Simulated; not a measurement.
# Ti2NCl2 MXene bilayer (AA) in a perpendicular field

Wanted: the out-of-plane response of the Ti2NCl2 MXene bilayer (AA). A positive field points along +c.

Calculated with an electronic-structure code; plane-wave DFT, PBE-D3(BJ), built-in PAW.

## (1) The starting structure

The cell holds 10 atoms: 4 Cl, 4 Ti and 2 N. Cell: a = 3.029 Å, b = 3.029 Å, c = 60.601 Å, α = 90.0°, β = 90.0°, γ = 120.0°. Regions: layer 1: Ti2NCl2 MXene, 5 atoms (2 Cl, 2 Ti and 1 N); layer 2: Ti2NCl2 MXene, 5 atoms (2 Cl, 2 Ti and 1 N). Vacuum lies along c.

## (2) Relaxation

The starting cell is a guess, so the in-plane lattice and the atoms are relaxed first, with the slab cut off from its images along the normal.

input.yaml reads:

```yaml
crystal:
  lattice:
    - [3.02874, 0.0, 0.0]
    - [-1.51437, 2.6229657815, 0.0]
    - [0.0, 0.0, 60.6013324684]
  atoms:
    - { symbol: Cl, position: [0.3333333333, 0.6666666667, 0.37787948] }
    - { symbol: Ti, position: [0.6666666667, 0.3333333333, 0.406431212], spin: 1.0 }
    - { symbol: "N", position: [0.0, 0.0, 0.4261512423] }
    - { symbol: Ti, position: [0.3333333333, 0.6666666667, 0.4458712726], spin: 1.0 }
    - { symbol: Cl, position: [0.6666666667, 0.3333333333, 0.4744230046] }
    - { symbol: Cl, position: [0.3333333333, 0.6666666667, 0.5255769954] }
    - { symbol: Ti, position: [0.6666666667, 0.3333333333, 0.5541287274], spin: -1.0 }
    - { symbol: "N", position: [0.0, 0.0, 0.5738487577] }
    - { symbol: Ti, position: [0.3333333333, 0.6666666667, 0.593568788], spin: -1.0 }
    - { symbol: Cl, position: [0.6666666667, 0.3333333333, 0.62212052] }
  periodic: [true, true, false]
magnetization:
  spin_polarized: true
kpoints:
  mp_grid: { grid: [12, 12, 1] }
hamiltonian:
  xc: pbe
  dispersion: d3bj
scf:
  occupations: { method: fermi_dirac, width: 0.05 }
  convergence: { dr2_threshold: 1.0e-09 }
relax:
  f_tol: 0.004
  max_steps: 90
  cell: {}
output:
  write_potential: true
  write_density: true
  volumetric_format: npy
```

Started as:

```
$ dft run input.yaml --threads 4 --pin off --max-ram 12288MiB --backend cpu --events-out ev --progress --plain --runs-dir out
```

Numbers of over 12 decimals in the logs are rounded to 6 here.

Output:

```text
Warning: relax.cell: scf.convergence.dr2_threshold = 1e-9 eV is looser than the 1.6257358084e-10 eV advised for a relaxation that steers and ends on the stress (1e-10 eV for each atom of the cell: 10, times the square of relax.cell.stress_2d_tol = 0.05 N/m over 24.8 Å (the atoms' height at the walk's start and 5 Å past either face), 2.016e-2 GPa, over a crystal's default 0.05). What an SCF threshold leaves in a stress goes as its square root, and in the free energy as the threshold itself, and one threshold admits the most on a small cell: [figures from the program's tests cut] Set scf.convergence.dr2_threshold to 1.6257358084e-10 eV or tighter. [rest of the remark cut]
Engine: dft, x86_64-unknown-linux-gnu
Pseudopotentials: kind: paw
Pseudopotential: Cl, paw, valence charge 7, recommended cutoff 420 eV (normal), Cl.paw
Pseudopotential: Ti, paw, valence charge 12, recommended cutoff 420 eV (normal), Ti.paw
Pseudopotential: N, paw, valence charge 5, recommended cutoff 420 eV (normal), N.paw
Functional definition: PBE
  parameter kappa = 0.804
  parameter beta = 0.066725
  exchange = pbe_x(kappa = kappa, mu = beta*pi^2/3)
  correlation = pbe_c(beta = beta)
Crystal: 10 atoms, lattice volume = 481.434 Å³
Basis set: ecut = 420 eV, 9287 PW (Γ), exchange–correlation on 48×48×864 points (8 copies of the dense FFT grid, shifted against one another)
Bands: 55, of which v1, the nominal top of the filled ones, is band 43 counted from 1 (42 counted from 0)
Symmetry: 6 space group operations
Space group: P3m1 (ITA 156), of the structure as read, at distance tolerance 7.8e-5 Å
Magnetic group: BNS 164.87 (UNI 1317), of the structure as read, at distance tolerance 7.8e-5 Å
k-points: 19 of 144 (time reversal used)
Non-local potential: Cl, projectors of the file, l = 0: 2, l = 1: 2, l = 2: 2
Non-local potential: Ti, projectors of the file, l = 0: 3, l = 1: 2, l = 2: 3, l = 3: 1
Non-local potential: N, projectors of the file, l = 0: 2, l = 1: 2, l = 2: 1
PAW form: soft (Blöchl's): semilocal exchange-correlation on the pseudo side does not see the compensation charge
PAW one-centre angular grid: Cl, 110 points (default); XC on 64 Gauss nodes
PAW one-centre angular grid: Ti, 590 points (default); XC on 64 Gauss nodes
PAW one-centre angular grid: N, 110 points (default); XC on 64 Gauss nodes
Initial density: superposition of atomic densities (neutral atoms: chi_scale 0, normalization atom)
Starting moments: Σ|m| = 4 μB on 4 of 10 sites
Starting magnetic order: antiferromagnet; an inversion exchanges its spin sublattices: spin-degenerate at every k-point
Initial wavefunctions: pseudopotential atomic-orbital guess
Functional: x = pbe(κ = 0.804, μ = 0.219515), c = pbe(β = 0.066725)
SCF iter   1: F=—  HF=-15110.553502 eV  |F-HF|=—  |Δ(HF+E_count)|=         —  Δρ=3.16e-2 (↑3.16e-2 ↓3.16e-2)  dr2=3.49e1  dr2_m=5.71e-1  M=-0.000 μB ∫|m|=2.151 μB  β_m=0.30  ethr=3.10e-3  ⟨swp⟩=10.8  Hψ=12759  notcnv=0
Mixer restart at iter 1: flushing history
preconditioner: auto → LDOS  [metal: Δε(μ)=0.024 eV  Ē_g=9.920 eV  σ=0.050 eV  W_gap=0.12  n_scr=38 (ndim 8)  ℏωp=12.4 eV  f_vac=0.698  D(μ)=3.97/eV (n_scr^D=22)]
spin=Collinear: LDOS preconditioning applied to the charge; magnetization (m = ρ↑ − ρ↓) channel mixes plain (no charge-response kernel on spin).
SCF iter   2: F=—  HF=-15106.186300 eV  |F-HF|=—  |Δ(HF+E_count)|=    4.37e0  Δρ=2.18e-2 (↑2.18e-2 ↓2.18e-2)  dr2=1.45e1  dr2_m=3.63e-1  M=-0.000 μB ∫|m|=1.882 μB  β_m=0.55  ethr=3.10e-3  ⟨swp⟩=3.5  Hψ=4473  notcnv=0  defer=84
SCF iter   3: F=—  HF=-15103.222552 eV  |F-HF|=—  |Δ(HF+E_count)|=    2.96e0  Δρ=5.67e-3 (↑5.64e-3 ↓5.67e-3)  dr2=1.28e-1  dr2_m=9.91e-2  M=-0.000 μB ∫|m|=1.063 μB  β_m=0.55  ethr=3.10e-3  ⟨swp⟩=4.4  Hψ=5055  notcnv=0  defer=62
SCF iter   4: F=—  HF=-15103.471161 eV  |F-HF|=—  |Δ(HF+E_count)|=         —  Δρ=5.46e-3 (↑5.46e-3 ↓5.46e-3)  dr2=1.40e-2  dr2_m=1.26e-1  M=0.000 μB ∫|m|=0.377 μB  β_m=0.55  ethr=1.48e-4  ⟨swp⟩=5.3  Hψ=5925  notcnv=0  defer=32
SCF iter   5: F=—  HF=-15103.466616 eV  |F-HF|=—  |Δ(HF+E_count)|=   4.55e-3  Δρ=2.81e-3 (↑2.81e-3 ↓2.80e-3)  dr2=5.71e-3  dr2_m=3.32e-2  M=0.000 μB ∫|m|=0.229 μB  β_m=0.78  ethr=1.63e-5  ⟨swp⟩=3.1  Hψ=4681  notcnv=0  defer=32
SCF iter   6: F=—  HF=-15103.469360 eV  |F-HF|=—  |Δ(HF+E_count)|=   2.74e-3  Δρ=4.97e-4 (↑4.97e-4 ↓4.93e-4)  dr2=3.88e-3  dr2_m=3.69e-4  M=0.000 μB ∫|m|=0.039 μB  β_m=0.72  ethr=6.64e-6  ⟨swp⟩=4.2  Hψ=5507  notcnv=0  defer=36
SCF iter   7: F=—  HF=-15103.468639 eV  |F-HF|=—  |Δ(HF+E_count)|=   7.21e-4  Δρ=1.73e-4 (↑1.56e-4 ↓1.73e-4)  dr2=9.79e-5  dr2_m=1.07e-4  M=0.000 μB ∫|m|=0.021 μB  β_m=0.78  ethr=4.51e-6  ⟨swp⟩=3.7  Hψ=4755  notcnv=0  defer=32
SCF iter   8: F=—  HF=-15103.468722 eV  |F-HF|=—  |Δ(HF+E_count)|=   8.35e-5  Δρ=5.63e-5 (↑5.63e-5 ↓3.04e-5)  dr2=2.53e-5  dr2_m=5.23e-6  M=0.000 μB ∫|m|=0.004 μB  β_m=0.77  ethr=1.14e-7  ⟨swp⟩=3.6  Hψ=4961  notcnv=0  defer=32
SCF iter   9: F=—  HF=-15103.468717 eV  |F-HF|=—  |Δ(HF+E_count)|=   5.82e-6  Δρ=2.87e-5 (↑1.70e-5 ↓2.87e-5)  dr2=2.83e-5  dr2_m=4.94e-7  M=0.000 μB ∫|m|=0.001 μB  β_m=0.64  ethr=2.95e-8  ⟨swp⟩=3.2  Hψ=4204  notcnv=0  defer=32
SCF iter  10: F=—  HF=-15103.468715 eV  |F-HF|=—  |Δ(HF+E_count)|=   1.66e-6  Δρ=1.12e-5 (↑9.90e-6 ↓1.12e-5)  dr2=2.98e-6  dr2_m=2.41e-7  M=0.000 μB ∫|m|=0.000 μB  β_m=0.68  ethr=2.95e-8  ⟨swp⟩=2.1  Hψ=2651  notcnv=0  defer=32
SCF iter  11: F=—  HF=-15103.468715 eV  |F-HF|=—  |Δ(HF+E_count)|=   2.46e-7  Δρ=2.70e-6 (↑2.70e-6 ↓2.58e-6)  dr2=3.24e-7  dr2_m=3.35e-9  M=0.000 μB ∫|m|=0.000 μB  β_m=0.61  ethr=3.47e-9  ⟨swp⟩=3.0  Hψ=3757  notcnv=0  defer=32
SCF iter  12: F=—  HF=-15103.468715 eV  |F-HF|=—  |Δ(HF+E_count)|=   1.21e-7  Δρ=1.33e-6 (↑1.33e-6 ↓1.05e-6)  dr2=1.60e-7  dr2_m=1.87e-9  M=0.000 μB ∫|m|=0.000 μB  β_m=0.79  ethr=3.76e-10  ⟨swp⟩=3.1  Hψ=3942  notcnv=0  defer=32
SCF iter  13: F=—  HF=-15103.468715 eV  |F-HF|=—  |Δ(HF+E_count)|=   1.42e-7  Δρ=5.39e-7 (↑5.39e-7 ↓4.08e-7)  dr2=1.31e-8  dr2_m=4.21e-10  M=0.000 μB ∫|m|=0.000 μB  β_m=0.75  ethr=1.86e-10  ⟨swp⟩=1.7  Hψ=2627  notcnv=0  defer=32
SCF iter  14: F=—  HF=-15103.468715 eV  |F-HF|=—  |Δ(HF+E_count)|=   3.90e-8  Δρ=2.49e-7 (↑1.85e-7 ↓2.49e-7)  dr2=2.76e-9  dr2_m=6.92e-11  M=0.000 μB ∫|m|=0.000 μB  β_m=0.87  ethr=1.52e-11  ⟨swp⟩=3.3  Hψ=4218  notcnv=0  defer=32
SCF iter  15: F=—  HF=-15103.468715 eV  |F-HF|=—  |Δ(HF+E_count)|=   1.79e-9  Δρ=1.68e-7 (↑1.68e-7 ↓1.53e-7)  dr2=5.75e-10  dr2_m=8.52e-12  M=0.000 μB ∫|m|=0.000 μB  β_m=0.69  ethr=3.20e-12  ⟨swp⟩=2.9  Hψ=4082  notcnv=0  defer=32
[...]
relax step   9: F+E_penalty+E_count = -15104.55684870 eV  Δ(F+E_penalty+E_count) = -9.125e-5 eV  max|allowed force component| = 5.946e-3 eV/Å  Δτ_max = 0.0036 Å  P = +0.109 N/m  Ω = 536.963 Å³  energy of the carried Pulay correction = -2.381e-4 eV  fix = [c, alpha, beta]  reactions: c +0.000 N/m  (8 SCF iters, accepted)
relax step  10: F+E_penalty+E_count = -15104.55681484 eV  Δ(F+E_penalty+E_count) = +3.387e-5 eV  max|allowed force component| = 1.241e-4 eV/Å  Δτ_max = 0.0002 Å  P = -0.001 N/m  Ω = 537.162 Å³  energy of the carried Pulay correction = -2.846e-4 eV  fix = [c, alpha, beta]  reactions: c -0.000 N/m  (7 SCF iters, accepted)
iter 1 solved again at ethr=1.07e-7 eV; its pass at ethr=3.10e-3 eV (dr2=9.21e-5 eV) is discarded
SCF iter   1: F=—  HF=-15104.556495 eV  |F-HF|=—  |Δ(HF+E_count)|=         —  Δρ=1.09e-5 (↑1.09e-5 ↓1.09e-5)  dr2=7.39e-8  dr2_m=3.46e-11  M=0.000 μB ∫|m|=0.000 μB  β_m=0.65  ethr=1.07e-7  ⟨swp⟩=7.5  Hψ=22013  notcnv=0
preconditioner: auto → LDOS  [metal: Δε(μ)=0.034 eV  Ē_g=8.958 eV  σ=0.050 eV  W_gap=0.17  n_scr=34 (ndim 8)  ℏωp=11.8 eV  f_vac=0.717  D(μ)=4.36/eV (n_scr^D=22)]
spin=Collinear: LDOS preconditioning applied to the charge; magnetization (m = ρ↑ − ρ↓) channel mixes plain (no charge-response kernel on spin).
SCF iter   2: F=—  HF=-15104.556966 eV  |F-HF|=—  |Δ(HF+E_count)|=   4.72e-4  Δρ=3.91e-6 (↑3.91e-6 ↓3.91e-6)  dr2=2.63e-8  dr2_m=1.07e-11  M=0.000 μB ∫|m|=0.000 μB  β_m=0.52  ethr=8.60e-11  ⟨swp⟩=5.7  Hψ=7206  notcnv=0
SCF iter   3: F=—  HF=-15104.557052 eV  |F-HF|=—  |Δ(HF+E_count)|=   8.58e-5  Δρ=1.94e-6 (↑1.94e-6 ↓1.94e-6)  dr2=2.56e-9  dr2_m=6.37e-12  M=0.000 μB ∫|m|=0.000 μB  β_m=0.58  ethr=3.06e-11  ⟨swp⟩=3.1  Hψ=3633  notcnv=0
SCF iter   4: F=-15104.557109 eV  HF=-15104.557109 eV  |F-HF|=7.30e-7  |Δ(HF+E_count)|=   5.64e-5  Δρ=1.32e-7 (↑1.30e-7 ↓1.32e-7)  dr2=7.46e-10  dr2_m=9.04e-13  M=0.000 μB ∫|m|=0.000 μB  ethr=1.16e-12  ⟨swp⟩=15.3  Hψ=20179  notcnv=0
the starting moments were not kept: the SCF closed with an absolute magnetisation of 3.6e-6 μB, where they sum to 4 μB in size (4 sites). That is at most 0.1 of that sum. Measured as dr2_m measures the in/out step, that magnetisation stands 1.2e-12 eV from none, at or under the dr2_threshold of 1.0e-9 eV: it is no larger than a step whose dr2_m would equal this threshold.
SCF 11 converged in 4 iterations: F = -15104.557109 eV  dr2 = 7.46e-10
relax step  11: F+E_penalty+E_count = -15104.55710940 eV  Δ(F+E_penalty+E_count) = -2.946e-4 eV  max|allowed force component| = 1.244e-4 eV/Å  Δτ_max = 0.0000 Å  P = -0.001 N/m  Ω = 537.162 Å³  fix = [c, alpha, beta]  reactions: c -0.000 N/m  stress off target by 9.48e-4 N/m on what of the cell is left free  SCF on the basis re-selected at this cell (its energy is not comparable with the rows above)  (4 SCF iters)
basis re-selected at this cell: Δ(F+E_penalty+E_count) = -2.946e-4 eV, ΔP = -0.000 N/m vs the last step (what re-selecting the basis moved, of the pressure what is left beyond the Pulay correction that the steps carried, after the strain that the cell walked since its last selection, with what the two solves' SCF thresholds leave and, on support functions, any second-order correction that the steps lacked; it is no m [...]
WARN: The output density's exchange-correlation potential varies sharply where the density is thin. Do not read a vacuum level from v_tot or v_xc, or from such a field of the output density. On a cell that repeats whose density bears no net charge and no dipole along the vacuum's axis use v_es (v_loc + v_h of the components); under efield.dipole_correction with no amplitude use v_es + v_field, which holds any externa [...]
SCF converged after 4 iterations
Magnetization: 0.0000 μB (43.0000 up, 43.0000 down)
Absolute magnetization: 0.0000 μB (∫|ρ↑−ρ↓|, with the PAW one-centre terms)
Spin contamination: 0.0000 ħ² per cell (⟨S²⟩ above its minimum at these occupations)
Per-site moments (μB) at R_I (Å): [(-1.781156887503283e-8, 1.029791), (-5.022666465959769e-7, 0.869485), (2.252888025920032e-7, 0.869485), (-4.649270940583012e-7, 0.869846), (-1.9170446597597986e-8, 1.027799), (1.5146402840635074e-8, 1.027799), (4.946866002506878e-7, 0.869846), (-2.3318997028900495e-7, 0.869485), (5.137410535599305e-7, 0.869485), (1.2900285651111058e-8, 1.029791)]
Free energy (F): -15104.557109 eV
Harris-Foulkes:  -15104.557109 eV  (|F-HF|=7.30e-7)
Internal energy: -15104.523519 eV  (E = F + TS)
E sigma→0 (E₀):  -15104.540314 eV
Entropy (-TS):   -0.033590 eV (-3.359 meV/atom)
Fermi energy:    -4.262777 eV
--- Per-component energies (eV) ---
  E_band       = -2039.906237
  E_kinetic    = 2011.622314
  E_local      = -753161.806057  (includes V_loc(G=0)·N_el)
  E_nonlocal   = 235.393230
  E_hartree    = 375361.699480
  E_xc         = -946.690995
  E_vxc        = -1140.077612  (∫ρ·V_xc dr)
  E_paw        = -7081.791902  (= ΣΔE_a)
  E_vpaw       = -708.442872  (= ΣTr[D̂ρ^β])
  E_aug_tail   = 0.000950  (compensation charges beyond the density's cutoff)
  E_ewald      = 368480.498496
  E_disp       = -3.449036  (pairwise vdW)
  E_smearing   = -0.033590  (= −TS)
  E_closure    = 0.000000  (closes the sum)
  Σ components = -15104.557109   (vs F -15104.557109, Δ=0.00e0)
--- Forces (eV/Å), atoms counted from 1 ---
  atom   1  Cl     0.00000000    -0.00000000     0.00000114
  atom   2  Ti     0.00000000     0.00000000     0.00004622
  atom   3  N     -0.00000000    -0.00000000     0.00010920
  atom   4  Ti    -0.00000000    -0.00000000    -0.00011201
  atom   5  Cl    -0.00000000     0.00000000    -0.00002675
  atom   6  Cl    -0.00000000    -0.00000000     0.00002638
  atom   7  Ti     0.00000000     0.00000000     0.00012447
  atom   8  N      0.00000000     0.00000000    -0.00010890
  atom   9  Ti     0.00000000    -0.00000000    -0.00005928
  atom  10  Cl     0.00000000     0.00000000    -0.00000010
  max |Σ_I F_I| component: 3.69e-7 eV/Å
--- 2D stress c σ (N/m, compression-positive) ---
       -0.000948      -0.000000       0.000000
       -0.000000      -0.000948      -0.000000
        0.000000      -0.000000      -0.000000
  P = ½ c Tr σ = -0.0009 N/m
--- Band table (eV; the first three rows and the last of 38) ---
  k-point 0 ↑: bands = [... 39 lower, -7.2000, -5.0200, -5.0200, -5.0189, -5.0189, -3.8713, -3.8520, -3.0652, ... 8 higher]
  k-point 1 ↑: bands = [... 39 lower, -7.3405, -5.1027, -5.0989, -4.8833, -4.8800, -3.8721, -3.8464, -3.2136, ... 8 higher]
  k-point 2 ↑: bands = [... 39 lower, -7.6390, -5.4175, -5.3940, -4.5572, -4.5511, -3.8749, -3.8320, -3.3152, ... 8 higher]
  k-point 18 ↓: bands = [... 39 lower, -8.8141, -4.3330, -4.3330, -4.3232, -4.3189, -4.3189, -4.2413, -2.4883, ... 8 higher]
  the weakly bound empty levels are not read free of the cell's end (no_gap_told)
--- Relaxed structure (9 steps of the walk, 9 accepted, 2 SCFs on fresh bases) ---
  F+E_penalty+E_count = -15104.55710940 eV   max|allowed force component| = 1.244e-4 eV/Å   (the final SCF, on the basis selected at the relaxed cell)
  cell:  # Å, volume = 537.1622 Å³
    - [3.199236, 6.309629538470211e-18, 0]
    - [-1.599618, 2.770620, 0]
    - [0, 0, 60.6013324684]
  atoms:
    - { symbol: Cl, position: [0.333333, 0.666667, 0.386018] }
    - { symbol: Ti, position: [0.666667, 0.333333, 0.413731] }
    - { symbol: N, position: [3.2118741409526753e-18, 0, 0.430489] }
    - { symbol: Ti, position: [0.333333, 0.666667, 0.447276] }
    - { symbol: Cl, position: [0.666667, 0.333333, 0.474871] }
    - { symbol: Cl, position: [0.333333, 0.666667, 0.525129] }
    - { symbol: Ti, position: [0.666667, 0.333333, 0.552724] }
    - { symbol: N, position: [-3.211874153464898e-18, 0, 0.569511] }
    - { symbol: Ti, position: [0.333333, 0.666667, 0.586269] }
    - { symbol: Cl, position: [0.666667, 0.333333, 0.613982] }
```

Elapsed: 4.6 min, on 4 threads of Intel Xeon Platinum 8375C at 2.90GHz (Ice Lake), shared host; peak memory 1.8 GiB.

The steps of the relaxation:

| step | energy less that of the first step (eV) | largest force component (eV/Å) | volume (Å³) |
| --- | --- | --- | --- |
| 1 | 0.0000 | 1.7110 | 481.43 |
| 2 | -0.9986 | 0.3653 | 525.50 |
| 3 | -1.0482 | 0.2793 | 537.54 |
| 4 | -1.0612 | 0.0875 | 536.64 |
| 5 | -1.0621 | 0.0451 | 535.84 |
| 6 | -1.0624 | 0.0030 | 535.93 |
| 7 | -1.0624 | 0.0017 | 535.93 |
| 8* | -1.0880 | 0.0020 | 535.93 |
| 9 | -1.0881 | 0.0059 | 536.96 |
| 10 | -1.0881 | 0.0001 | 537.16 |
| 11* | -1.0884 | 0.0001 | 537.16 |

Relaxation steps marked * repeat the geometry before them on a plane-wave basis chosen anew for their cell, so energy and pressure can jump there.

The run keeps the 6 symmetry operations that it works with, so distortions that break them were not tested.

| cell as run | before | after | change |
| --- | --- | --- | --- |
| a (Å) | 3.029 | 3.199 | +5.6 % |
| b (Å) | 3.029 | 3.199 | +5.6 % |

The atoms that moved most (Å, along periodic axes as changes of fractional coordinates times the final cell, across vacuum about the mean position):

| atom | dx | dy | dz | length |
| --- | --- | --- | --- | --- |
| Cl10 | 0.000 | 0.000 | -0.493 | 0.493 |
| Cl1 | 0.000 | 0.000 | 0.493 | 0.493 |
| Ti9 | 0.000 | 0.000 | -0.442 | 0.442 |
| Ti2 | 0.000 | 0.000 | 0.442 | 0.442 |
| N8 | 0.000 | 0.000 | -0.263 | 0.263 |
| N3 | 0.000 | 0.000 | 0.263 | 0.263 |
| Ti4 | 0.000 | 0.000 | 0.085 | 0.085 |
| Ti7 | 0.000 | 0.000 | -0.085 | 0.085 |

Final coordinates:

```cif
data_structure
_symmetry_space_group_name_H-M 'P 1'
_symmetry_Int_Tables_number 1
_cell_length_a 3.1992
_cell_length_b 3.1992
_cell_length_c 60.6013
_cell_angle_alpha 90.000
_cell_angle_beta 90.000
_cell_angle_gamma 120.000
_cell_volume 537.16
loop_
_atom_site_label
_atom_site_type_symbol
_atom_site_fract_x
_atom_site_fract_y
_atom_site_fract_z
_atom_site_occupancy
Cl1 Cl 0.33333 0.66667 0.38602 1
Ti2 Ti 0.66667 0.33333 0.41373 1
N3 N 0.00000 0.00000 0.43049 1
Ti4 Ti 0.33333 0.66667 0.44728 1
Cl5 Cl 0.66667 0.33333 0.47487 1
Cl6 Cl 0.33333 0.66667 0.52513 1
Ti7 Ti 0.66667 0.33333 0.55272 1
N8 N 0.00000 0.00000 0.56951 1
Ti9 Ti 0.33333 0.66667 0.58627 1
Cl10 Cl 0.66667 0.33333 0.61398 1
```

Numbers from this step:

```yaml
energy_at_zero_smearing: -15104.5403 eV
```

The lattice constant a goes from 3.029 to 3.199 Å.

(Part 1 of 3 ends here.)

[Logs are printed without paths, hosts, clocks, repeated set-up lines and the standing remarks that a program may print on its own settings, such as how far it seeks lower states.]

[Hosts, paths, dates, database ids (printed as entryN), source tags and the programs' standing remarks are cut or masked in the printed files.]

[Maps of the electrostatic potential energy from the program leave out the sawtooth potential of an applied field or a dipole correction, so their vacuum need not be flat; planar profiles and work functions include it.]
